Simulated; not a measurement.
# 1T-MnSSe bilayer (like faces together) in a perpendicular field, part 2 of 3

Aim: how the 1T-MnSSe bilayer (like faces together) screens a field along its normal, and what the field does to its bands. A positive field points along +c.

Plane-wave DFT, PBE-D4, built-in PAW.

So far. Step 2 (Relaxation): The lattice constant a goes from 3.408 to 3.332 Å.

## (3) Atoms held, field 0

A sawtooth potential applies the field, turning back in the middle of the vacuum. With the dipole correction the typed value is the field outside the slab. The induced dipole is small, so the SCF threshold is tight.

The cell differs from the one that the last finished run ended in (c 47.952 → 26.342 Å).

Input file input.yaml:

```yaml
crystal:
  lattice:
    - [3.3318591227, 0.0, 0.0]
    - [-1.6659295613, 2.8854746421, 0.0]
    - [0.0, 0.0, 26.3417004015]
  atoms:
    - { symbol: Se, position: [0.6666666667, 0.3333333333, 0.3416635928], spin: -0.04 }
    - { symbol: Mn, position: [0.0, 0.0, 0.3997398298], spin: 2.55 }
    - { symbol: S, position: [0.3333333333, 0.6666666667, 0.4476786081], spin: -0.02 }
    - { symbol: Se, position: [0.0, 0.0, 0.6583364072], spin: -0.04 }
    - { symbol: Mn, position: [0.3333333333, 0.6666666667, 0.6004266469], spin: 2.55 }
    - { symbol: S, position: [0.6666666667, 0.3333333333, 0.5522625707], spin: -0.03 }
magnetization:
  spin_polarized: true
kpoints:
  mp_grid: { grid: [18, 18, 1] }
  band_path:
    path: [[0, 0, 0], [0.5, 0, 0], [0.33333333, 0.33333333, 0], [0, 0, 0]]
    npoints: 16
hamiltonian:
  xc: pbe
  dispersion: d4
scf:
  occupations: { method: fermi_dirac, width: 0.05 }
  convergence: { dr2_threshold: 1.0e-10 }
efield:
  axis: 3
  dipole_correction: true
  ramp_position: 0.97
  ramp_width: 0.06
  amplitude: 0
output:
  dos: { projected: true, e_range: [-6, 5] }
  bader: true
  write_potential: true
  write_density: true
  volumetric_format: npy
  elf: true
```

Started as:

```
> dft run input.yaml --threads 4 --pin off --max-ram 6144MiB --backend cpu --events-out ev --progress --plain --runs-dir out
```

Numbers of over 12 decimals in the logs are rounded to 6 here.

The log of the run:

```text
[...]
Crystal: 6 atoms, lattice volume = 253.249 Å³
Basis set: ecut = 420 eV, 5021 PW (Γ)
Bands: 48, of which v1, the nominal top of the filled ones, is band 37 counted from 1 (36 counted from 0)
Symmetry: 6 space group operations
k-points: 37 of 324 (time reversal used)
[...]
Starting moments: Σ|m| = 5.23 μB on 6 of 6 sites
[...]
SCF iter   1: F=—  HF=-20542.524804 eV  |F-HF|=—  |Δ(HF+E_count)|=         —  Δρ=2.05e-2 (↑1.74e-2 ↓2.05e-2)  dr2=1.97e0  dr2_m=4.85e-1  M=5.161 μB ∫|m|=5.783 μB  β_m=1.00  ethr=2.54e-3  p=-0.000 e·Å  D=-3.46e-11 V/Å  ΔV_dip=0.00 eV  dr2_dipole=2.51e-5  V_vac-E_F(+/−)=5.47/5.47 eV  ⟨swp⟩=1.0  Hψ=21313  notcnv=0
[...]
efield: sawtooth ramp at fractional position 0.9700 (set: `efield.ramp_position`, or a place that a band, a saddle search or an elastic batch's reference lends), width 0.0600; the density the first Hamiltonian is built on has a dipole p = -0.000 e·Å; the dipole correction subtracts the counter field D = -3.46e-11 V/Å, which shifts the + side's vacuum level by +0.00 eV against the − side's; the planar-averaged density in the ramp window peaks in size at 1.4e-5 e/Å³
[...]
SCF iter   2: F=—  HF=-20543.510771 eV  |F-HF|=—  |Δ(HF+E_count)|=   9.86e-1  Δρ=8.25e-3 (↑6.66e-3 ↓8.25e-3)  dr2=3.48e-1  dr2_m=1.84e-2  M=5.262 μB ∫|m|=5.962 μB  β_m=0.38  ethr=2.54e-3  p=0.000 e·Å  D=2.32e-4 V/Å  ΔV_dip=-0.01 eV  dr2_dipole=1.09e-5  V_vac-E_F(+/−)=4.80/4.81 eV  ⟨swp⟩=3.0  Hψ=7690  notcnv=0  defer=102
density mixer auto → msr1: a metal under ldos (density of states about μ 0.93 of a free-electron gas's, 36 screened modes)
SCF iter   3: F=—  HF=-20544.709444 eV  |F-HF|=—  |Δ(HF+E_count)|=    1.20e0  Δρ=3.90e-3 (↑3.65e-3 ↓3.90e-3)  dr2=6.64e-2  dr2_m=1.10e-2  M=5.323 μB ∫|m|=5.999 μB  β_m=0.64  ethr=4.70e-4  p=0.001 e·Å  D=5.71e-4 V/Å  ΔV_dip=-0.02 eV  dr2_dipole=1.38e-7  V_vac-E_F(+/−)=4.76/4.78 eV  ⟨swp⟩=2.8  Hψ=6218  notcnv=0  defer=223
[...]
SCF iter  21: F=-20545.227018 eV  HF=-20545.227018 eV  |F-HF|=3.64e-12  |Δ(HF+E_count)|=  5.82e-11  Δρ=5.52e-8 (↑3.22e-8 ↓5.52e-8)  dr2=2.18e-11  dr2_m=1.11e-12  M=5.356 μB ∫|m|=5.900 μB  ethr=1.00e-12  p=0.000 e·Å  D=3.29e-4 V/Å  ΔV_dip=-0.01 eV  dr2_dipole=5.56e-13  V_vac-E_F(+/−)=5.00/5.01 eV  ⟨swp⟩=11.3  Hψ=12369  notcnv=0
[...]
SCF 1 converged in 21 iterations: F = -20545.227018 eV  dr2 = 2.18e-11
[...]
NSCF: frozen V_eff on 49 k-points
efield: sawtooth ramp at fractional position 0.9700 (kept from the solve that this one continues, or follows in the run), width 0.0600; the density the first Hamiltonian is built on has a dipole p = 0.000 e·Å; the dipole correction subtracts the counter field D = 3.29e-4 V/Å, which shifts the + side's vacuum level by -0.01 eV against the − side's; the planar-averaged density in the ramp window peaks in size at 1.4e-5 e/Å³
SCF converged after 21 iterations
Magnetization: 5.3560 μB (39.6780 up, 34.3220 down)
Absolute magnetization: 5.8941 μB (∫|ρ↑−ρ↓|, with the PAW one-centre terms)
[...]
Per-site moments (μB) at R_I (Å): [(-0.040695, 1.013844), (2.539436, 0.949204), (-0.029612, 0.949204), (-0.043195, 1.012719), (2.540462, 0.950550), (-0.032693, 0.950550)]
Free energy (F): -20545.227018 eV
[...]
Internal energy: -20545.205260 eV  (E = F + TS)
E sigma→0 (E₀):  -20545.216139 eV
Entropy (-TS):   -0.021758 eV (-3.626 meV/atom)
Fermi energy:    1.544434 eV
Dipole field:    D = 0.000329 V/Å  (p = 0.000460 e·Å, saw-weighted, corrected)
Work function:   Φ+ = 4.9968 eV   Φ− = 5.0055 eV
Levels:          The Fermi level and band energies are counted from a zero that moves with the ramp; work functions are not
[...]
--- Band table (eV; the first three rows and the last of 74) ---
  k-point 0 ↑: bands = [... 33 lower, -0.6436, -0.3907, 1.2391, 1.7595, 1.7595, 1.8953, 1.8953, 3.7069, ... 7 higher]
  k-point 1 ↑: bands = [... 33 lower, -0.6188, -0.3785, 1.0562, 1.7120, 1.7313, 1.7951, 1.8735, 3.4662, ... 7 higher]
  k-point 2 ↑: bands = [... 33 lower, -0.5854, -0.2478, 0.6788, 1.2877, 1.6403, 1.7650, 1.7958, 2.9661, ... 7 higher]
  k-point 36 ↓: bands = [... 33 lower, -0.9560, 2.2289, 2.2455, 2.5070, 2.5257, 2.6252, 2.6312, 3.2643, ... 7 higher]
--- Bader charges: 6 sites ---
  site symbol  charge [e]  shift [e]    m [muB]
     0     Se     -0.4502     0.0010    -0.0381
     1     Mn      1.0608     0.0011     2.7188
     2      S     -0.6095     0.0001     0.0021
     3     Se     -0.4509     0.0010    -0.0421
     4     Mn      1.0611     0.0011     2.7181
     5      S     -0.6113     0.0001    -0.0028
  estimated error of the sums over rays = 5.6e-4 e
```

The job ended after 53 s (4 threads of Intel Xeon Platinum 8488C (Sapphire Rapids), shared host; peak memory 1.3 GiB; 3.4 min of CPU time).

Reading the cycles: dr2 is the Hartree energy of the density residual (eV), the measure of convergence; HF is the Harris–Foulkes estimate of the energy, which meets the free energy F at convergence.

This step gave:

- energy at zero smearing: -20545.2161 eV
- total moment: 5.356 μB
- site moments: -0.04070, 2.539, -0.02961, -0.04319, 2.540, -0.03269 μB
- work function, upper face: 4.997 eV
- dipole along the normal: 4.60e-4 e·Å

Running mean over a fixed 2.8 Å (it still follows the layers) of the planar mean; the ramp of the sawtooth is left out. Electron's electrostatic potential energy less the Fermi level against z:

| z (Å) | electron's electrostatic potential energy less the Fermi level (eV) |
| --- | --- |
| 3.5 | 5.01 |
| 4.0 | 5.01 |
| 4.5 | 5.00 |
| 5.0 | 5.00 |
| 5.5 | 4.99 |
| 6.0 | 4.95 |
| 6.5 | 4.76 |
| 7.0 | 3.95 |
| 7.5 | 2.35 |
| 8.0 | 0.559 |
| 8.5 | -1.30 |
| 9.0 | -3.62 |
| 9.5 | -6.04 |
| 10.0 | -7.20 |
| 10.5 | -7.76 |
| 11.0 | -7.72 |
| 11.5 | -6.32 |
| 12.0 | -3.80 |
| 12.5 | -1.69 |
| 13.0 | -1.02 |
| 13.5 | -1.11 |
| 14.0 | -2.19 |
| 14.5 | -4.62 |
| 15.0 | -6.90 |
| 15.5 | -7.84 |
| 16.0 | -7.61 |
| 16.5 | -6.95 |
| 17.0 | -5.38 |
| 17.5 | -2.83 |
| 18.0 | -0.712 |
| 18.5 | 1.13 |
| 19.0 | 2.89 |
| 19.5 | 4.32 |
| 20.0 | 4.85 |
| 20.5 | 4.96 |
| 21.0 | 4.99 |
| 21.5 | 4.99 |
| 22.0 | 5.00 |
| 22.5 | 5.00 |
| 23.0 | 5.00 |

The density of states has structure finer than the step of the table below, so its rows give means over 0.25 eV, whole bins alone (the curve runs from -6 to 1.99 eV). Peaks (eV: height): total -4.460: 10.1, -3.880: 20.3, -3.050: 14.6, -2.990: 11.5, -2.060: 10.6, 0.920: 19.6, 1.200: 14.4; up -5.170: 5.84, -4.460: 6.20, -3.990: 8.77, -3.880: 17.9, -2.140: 6.55, -2.060: 8.36, 1.580: 7.60; down -4.950: 6.00, -3.050: 11.8, -2.990: 8.31, 0.290: 7.36, 0.920: 17.8, 1.200: 12.1, 1.880: 7.65.

Table of density of states by energy, zero at the Fermi level; means over each step; values in states/eV a cell:

| energy (eV) | total | up | down |
| --- | --- | --- | --- |
| -5.75 | 2.90 | 1.80 | 1.10 |
| -5.50 | 3.48 | 2.02 | 1.46 |
| -5.25 | 4.58 | 2.77 | 1.81 |
| -5.00 | 7.31 | 3.89 | 3.42 |
| -4.75 | 4.13 | 1.40 | 2.73 |
| -4.50 | 5.07 | 2.56 | 2.51 |
| -4.25 | 3.64 | 2.73 | 0.909 |
| -4.00 | 8.33 | 6.91 | 1.42 |
| -3.75 | 6.27 | 4.06 | 2.22 |
| -3.50 | 3.85 | 1.43 | 2.42 |
| -3.25 | 6.93 | 2.39 | 4.53 |
| -3.00 | 8.61 | 3.07 | 5.54 |
| -2.75 | 6.04 | 4.47 | 1.57 |
| -2.50 | 5.38 | 2.89 | 2.49 |
| -2.25 | 7.35 | 4.69 | 2.66 |
| -2.00 | 6.42 | 4.15 | 2.27 |
| -1.75 | 6.68 | 4.10 | 2.58 |
| -1.50 | 5.87 | 3.60 | 2.27 |
| -1.25 | 4.96 | 3.58 | 1.39 |
| -1.00 | 3.37 | 2.23 | 1.14 |
| -0.75 | 1.98 | 1.54 | 0.435 |
| -0.50 | 1.41 | 1.11 | 0.299 |
| -0.25 | 1.44 | 0.881 | 0.559 |
| 0.00 | 2.66 | 0.890 | 1.77 |
| 0.25 | 4.91 | 0.927 | 3.98 |
| 0.50 | 2.81 | 0.880 | 1.93 |
| 0.75 | 3.74 | 2.43 | 1.31 |
| 1.00 | 10.7 | 2.03 | 8.66 |
| 1.25 | 7.75 | 2.65 | 5.10 |
| 1.50 | 5.09 | 4.79 | 0.300 |
| 1.75 | 4.41 | 2.30 | 2.11 |

Projected DOS per atom over height of the atomic layer and energy from the Fermi level. Layers: Se Mn S S Mn Se from below.

Ten even steps from '0' (0.20 states/eV) to '9' (3.80 states/eV), each cell a mean:
```
020020
121121
190191
030030
030030
010010
000000
000000
111011
221122
231132
251152
220122
241241
232231
011110
152241
111111
201101
213313
001100
001100
```
Columns: height of the atomic layer (Å) from 9 to 17.3 (not evenly spaced); rows upwards: energy from the Fermi level (eV) from -5.96 to 1.96.

Projected DOS per atom, spin up over height of the atomic layer and energy from the Fermi level. Layers: Se Mn S S Mn Se from below.

Values in states/eV, 22 rows by 6 columns, each cell a mean:
```
0.35 0.24 0.25 0.26 0.26 0.37
0.72 0.77 0.60 0.57 0.72 0.68
0.30 0.40 0.34 0.35 0.42 0.32
0.28 0.43 0.30 0.29 0.42 0.28
0.13 0.12 0.14 0.16 0.16 0.15
0.19 0.07 0.20 0.20 0.06 0.19
0.19 0.11 0.18 0.18 0.11 0.19
0.28 0.22 0.24 0.24 0.22 0.27
0.42 0.55 0.38 0.36 0.53 0.40
0.49 0.80 0.50 0.52 0.86 0.51
0.34 1.06 0.36 0.35 1.08 0.33
0.45 1.77 0.29 0.30 1.80 0.46
0.41 0.94 0.26 0.28 0.92 0.43
0.44 1.25 0.23 0.25 1.18 0.43
0.32 0.55 0.17 0.23 0.60 0.29
0.22 0.41 0.22 0.20 0.41 0.19
0.47 1.91 0.89 0.83 1.77 0.50
0.33 0.63 0.43 0.46 0.74 0.34
0.29 0.29 0.24 0.24 0.30 0.28
0.75 0.51 0.67 0.64 0.51 0.79
0.19 0.30 0.45 0.47 0.29 0.17
0.20 0.25 0.38 0.36 0.23 0.19
```
Columns: height of the atomic layer (Å) from 9 to 17.3 (not evenly spaced); rows upwards: energy from the Fermi level (eV) from -5.96 to 1.96.

Projected DOS per atom, spin down over height of the atomic layer and energy from the Fermi level. Layers: Se Mn S S Mn Se from below.

Ten even steps from '_' (0.02 states/eV) to '@' (3.39 states/eV), each cell a mean:
```
__::____::__
____________
..@@____@@..
__--____--__
__--____--__
__::____::__
____________
____________
____________
..________..
..__....__..
..__....__..
..____..__..
......::....
..::::::::..
____....____
____________
..________..
..__....__..
..__::::__..
____....____
____________
```
Columns: height of the atomic layer (Å) from 9 to 17.3 (not evenly spaced); rows upwards: energy from the Fermi level (eV) from -5.96 to 1.96.

Deep bands are left out, so band numbers here count from the lowest band kept and differ from the log's. The electronic bands at the labelled points (eV, zero at the Fermi level; # counts the bands kept):

| point | up #15 | up #16 | up #17 | up #18 | down #11 | down #12 | down #13 | down #14 |
| --- | --- | --- | --- | --- | --- | --- | --- | --- |
| Γ | 0.21 | 0.21 | 0.35 | 0.35 | -0.03 | -0.03 | 0.30 | 0.30 |
| halfway | -1.21 | -0.74 | -0.46 | -0.29 | -1.23 | -1.20 | 0.04 | 0.06 |
| M | -1.75 | -1.74 | -1.68 | -1.59 | -1.66 | -1.55 | -0.24 | -0.21 |
| halfway | -1.79 | -1.77 | -1.44 | -1.26 | -2.42 | -2.33 | 0.36 | 0.40 |
| K | -1.60 | -1.55 | -1.39 | -1.38 | -2.61 | -2.50 | 0.68 | 0.70 |
| halfway | -1.30 | -1.22 | -0.81 | -0.30 | -1.43 | -1.36 | 0.36 | 0.40 |
| Γ | 0.21 | 0.21 | 0.35 | 0.35 | -0.03 | -0.03 | 0.30 | 0.30 |

Spin density in the ca plane at fractional y = 0.000, with atoms of Mn and Se within 0.2 Å of it.

Ten even steps from '0' (0.0 e/Å³) to '9' (4.2 e/Å³), each cell a mean:
```
00001562000000000000000000000000000000000000
00000110000000000000000000000000000000000000
00000000000000000000000000000000000000000000
00000000000000000000000000000000000000000000
00000000000000000000000000000000000000000000
00000000000000000000000000000000000000000000
00000000000000000000000000000000000000000000
00000231000000000000000000000000000000000000
00002893000000000000000000000000000000000000
```
Columns run along c (16.0 Å, from fractional 0.33 to 0.93 of the cell), rows up along a (3.3 Å). Atoms in or near the plane, at fractional coordinates: Mn at (0.40, 0.00), Se at (0.66, 0.00).

Valence density in the ca plane at fractional y = 0.000, with atoms of Mn and Se within 0.2 Å of it. It is the smooth field of the valence electrons, not physical close to the nuclei.

Ten steps, logarithmic in the rise over the least value, from '0' (0 e/Å³) to '9' (33 e/Å³), each cell a mean:
```
00000000000000000126874100000000000113786310
00000000000000001113542110000000000112443100
00000000000000011111111111000011111111221100
00000000000000111111111111000012211111110000
00000000000000112111011111000012221111000000
00000000000000011111111111000011111111111000
00000000000000001112321110000001111112232100
00000000000000000125763100000000000113675210
00000000000000000127985100000000000124897310
```
Columns run along c (16.0 Å, from fractional 0.12 to 0.73 of the cell), rows up along a (3.3 Å). Atoms in or near the plane, at fractional coordinates: Mn at (0.40, 0.00), Se at (0.66, 0.00).

ELF in the ca plane at fractional y = 0.000, with atoms of Mn and Se within 0.2 Å of it. It is the smooth field of the valence electrons, not physical close to the nuclei.

Ten even steps from '0' (0.00) to '9' (0.88), each cell a mean:
```
11214885211000000001267636999741000000000000
34432442243200023321257888998520000000000000
67763113676410257752125787764200000000000000
88774225788620489972112443210000000000000000
88775236888721489973111222100000000000000000
77764124787610378862114666542100000000000000
55642222455300135542147888886410000000000000
12323674222100001111258757998631000000000000
01115996211000000000267514999741000000000000
```
Columns run along c (16.0 Å, from fractional 0.33 to 0.93 of the cell), rows up along a (3.3 Å). Atoms in or near the plane, at fractional coordinates: Mn at (0.40, 0.00), Se at (0.66, 0.00).

The work function of the upper face is 5.00 eV.

## (4) Single point, field 0.1 V/Å

input.yaml, as its differences from that of step 3:

```diff
@@ -28,8 +28,6 @@
   dipole_correction: true
-  ramp_position: 0.97
-  ramp_width: 0.06
-  amplitude: 0
+  ramp_position: 0.9582
+  ramp_width: 0.0835
+  amplitude: 0.1
 output:
-  dos: { projected: true, e_range: [-6, 5] }
-  bader: true
   write_potential: true
@@ -37,2 +35 @@
   volumetric_format: npy
-  elf: true
```

The log of the run:

```text
[...]
Crystal: 6 atoms, lattice volume = 253.249 Å³
Basis set: ecut = 420 eV, 5021 PW (Γ)
Bands: 48, of which v1, the nominal top of the filled ones, is band 37 counted from 1 (36 counted from 0)
Symmetry: 6 space group operations
k-points: 37 of 324 (time reversal used)
[...]
Starting moments: Σ|m| = 5.23 μB on 6 of 6 sites
[...]
k-point 1 ↑: bands = [... 33 lower, -0.6120, -0.3790, 1.0560, 1.7116, 1.7310, 1.7949, 1.8732, 3.4657, ... 7 higher]
  k-point 2 ↑: bands = [... 33 lower, -0.5779, -0.2481, 0.6785, 1.2873, 1.6399, 1.7648, 1.7955, 2.9656, ... 7 higher]
  k-point 36 ↓: bands = [... 33 lower, -0.9575, 2.2255, 2.2482, 2.5025, 2.5300, 2.6260, 2.6292, 3.2675, ... 7 higher]
[key lines of the parts left out:]
SCF converged after 21 iterations
Magnetization: 5.3561 μB (39.6780 up, 34.3220 down)
Free energy (F): -20545.229887 eV
Fermi energy:    1.544098 eV
Dipole field:    D = 0.040667 V/Å  (p = 0.056916 e·Å, saw-weighted, corrected)
```

Run time: 42 s. Hardware: 4 threads; peak memory 1.3 GiB.

The dipole is 0.0569 e·Å.

## (5) Atoms held, field -0.1 V/Å

input.yaml, as its differences from that of step 4:

```diff
@@ -30,3 +30,3 @@
   ramp_width: 0.0835
-  amplitude: 0.1
+  amplitude: -0.1
 output:
```

The log of the run:

```text
[...]
Crystal: 6 atoms, lattice volume = 253.249 Å³
Basis set: ecut = 420 eV, 5021 PW (Γ)
Bands: 48, of which v1, the nominal top of the filled ones, is band 37 counted from 1 (36 counted from 0)
Symmetry: 6 space group operations
k-points: 37 of 324 (time reversal used)
[...]
Starting moments: Σ|m| = 5.23 μB on 6 of 6 sites
[...]
k-point 1 ↑: bands = [... 33 lower, -0.6188, -0.3788, 1.0557, 1.7113, 1.7307, 1.7949, 1.8732, 3.4656, ... 7 higher]
  k-point 2 ↑: bands = [... 33 lower, -0.5904, -0.2480, 0.6783, 1.2873, 1.6397, 1.7645, 1.7955, 2.9653, ... 7 higher]
  k-point 36 ↓: bands = [... 33 lower, -0.9552, 2.2315, 2.2420, 2.5106, 2.5206, 2.6205, 2.6356, 3.2603, ... 7 higher]
[key lines of the parts left out:]
SCF converged after 21 iterations
Magnetization: 5.3559 μB (39.6780 up, 34.3220 down)
Free energy (F): -20545.229794 eV
Fermi energy:    1.543995 eV
Dipole field:    D = -0.040011 V/Å  (p = -0.055997 e·Å, saw-weighted, corrected)
```

The job ended after 42 s (4 threads; peak memory 1.3 GiB).

The dipole is -0.0560 e·Å.

## (6) Atoms held, field 0.5 V/Å

input.yaml, as its differences from that of step 5:

```diff
@@ -28,5 +28,5 @@
   dipole_correction: true
-  ramp_position: 0.9582
-  ramp_width: 0.0835
-  amplitude: -0.1
+  ramp_position: 0.8962
+  ramp_width: 0.2075
+  amplitude: 0.5
 output:
```

The log of the run:

```text
[...]
Crystal: 6 atoms, lattice volume = 253.249 Å³
Basis set: ecut = 420 eV, 5021 PW (Γ)
Bands: 48, of which v1, the nominal top of the filled ones, is band 37 counted from 1 (36 counted from 0)
Symmetry: 6 space group operations
k-points: 37 of 324 (time reversal used)
[...]
Starting moments: Σ|m| = 5.23 μB on 6 of 6 sites
[...]
k-point 1 ↑: bands = [... 33 lower, -0.5769, -0.3880, 1.0468, 1.6998, 1.7195, 1.7882, 1.8660, 3.4521, ... 7 higher]
  k-point 2 ↑: bands = [... 33 lower, -0.5576, -0.2547, 0.6698, 1.2778, 1.6286, 1.7563, 1.7881, 2.9518, ... 7 higher]
  k-point 36 ↓: bands = [... 33 lower, -0.9714, 2.2039, 2.2509, 2.4761, 2.5393, 2.5972, 2.6375, 3.2725, ... 7 higher]
[key lines of the parts left out:]
SCF converged after 22 iterations
Magnetization: 5.3564 μB (39.6782 up, 34.3218 down)
Free energy (F): -20545.297845 eV
Fermi energy:    1.534854 eV
Dipole field:    D = 0.202173 V/Å  (p = 0.282949 e·Å, saw-weighted, corrected)
```

It took 43 s on 4 threads; peak memory 1.3 GiB.

The dipole is 0.283 e·Å.

## (7) Atoms held, field -0.3 V/Å

input.yaml, as its differences from that of step 6:

```diff
@@ -28,6 +28,8 @@
   dipole_correction: true
-  ramp_position: 0.8962
-  ramp_width: 0.2075
-  amplitude: 0.5
+  ramp_position: 0.9555
+  ramp_width: 0.089
+  amplitude: -0.3
 output:
+  dos: { projected: true, e_range: [-6, 5] }
+  bader: true
   write_potential: true
@@ -35 +37,2 @@
   volumetric_format: npy
+  elf: true
```

The log of the run:

```text
[...]
Crystal: 6 atoms, lattice volume = 253.249 Å³
Basis set: ecut = 420 eV, 5021 PW (Γ)
Bands: 48, of which v1, the nominal top of the filled ones, is band 37 counted from 1 (36 counted from 0)
Symmetry: 6 space group operations
k-points: 37 of 324 (time reversal used)
[...]
Starting moments: Σ|m| = 5.23 μB on 6 of 6 sites
[...]
--- Bader charges: 6 sites ---
  site symbol  charge [e]  shift [e]    m [muB]
     0     Se     -0.4343     0.0010    -0.0428
     1     Mn      1.0611     0.0012     2.7271
     2      S     -0.6103     0.0001     0.0025
     3     Se     -0.4667     0.0010    -0.0376
     4     Mn      1.0607     0.0011     2.7097
     5      S     -0.6105     0.0001    -0.0032
  estimated error of the sums over rays = 5.7e-4 e
[key lines of the parts left out:]
SCF converged after 21 iterations
Magnetization: 5.3558 μB (39.6779 up, 34.3221 down)
Free energy (F): -20545.252288 eV
Fermi energy:    1.541013 eV
Dipole field:    D = -0.120718 V/Å  (p = -0.168951 e·Å, saw-weighted, corrected)
```

It took 53 s on 4 threads; peak memory 1.3 GiB.

The dipole is -0.169 e·Å.

(Continued in part 3 of 3.)

[Logs are printed without paths, hosts, clocks, repeated set-up lines and the standing remarks that a program may print on its own settings, such as how far it seeks lower states.]

[Hosts, paths, dates, database ids (printed as entryN), source tags and the programs' standing remarks are cut or masked in the printed files.]

[Maps of the electrostatic potential energy from the program leave out the sawtooth potential of an applied field or a dipole correction, so their vacuum need not be flat; planar profiles and work functions include it.]
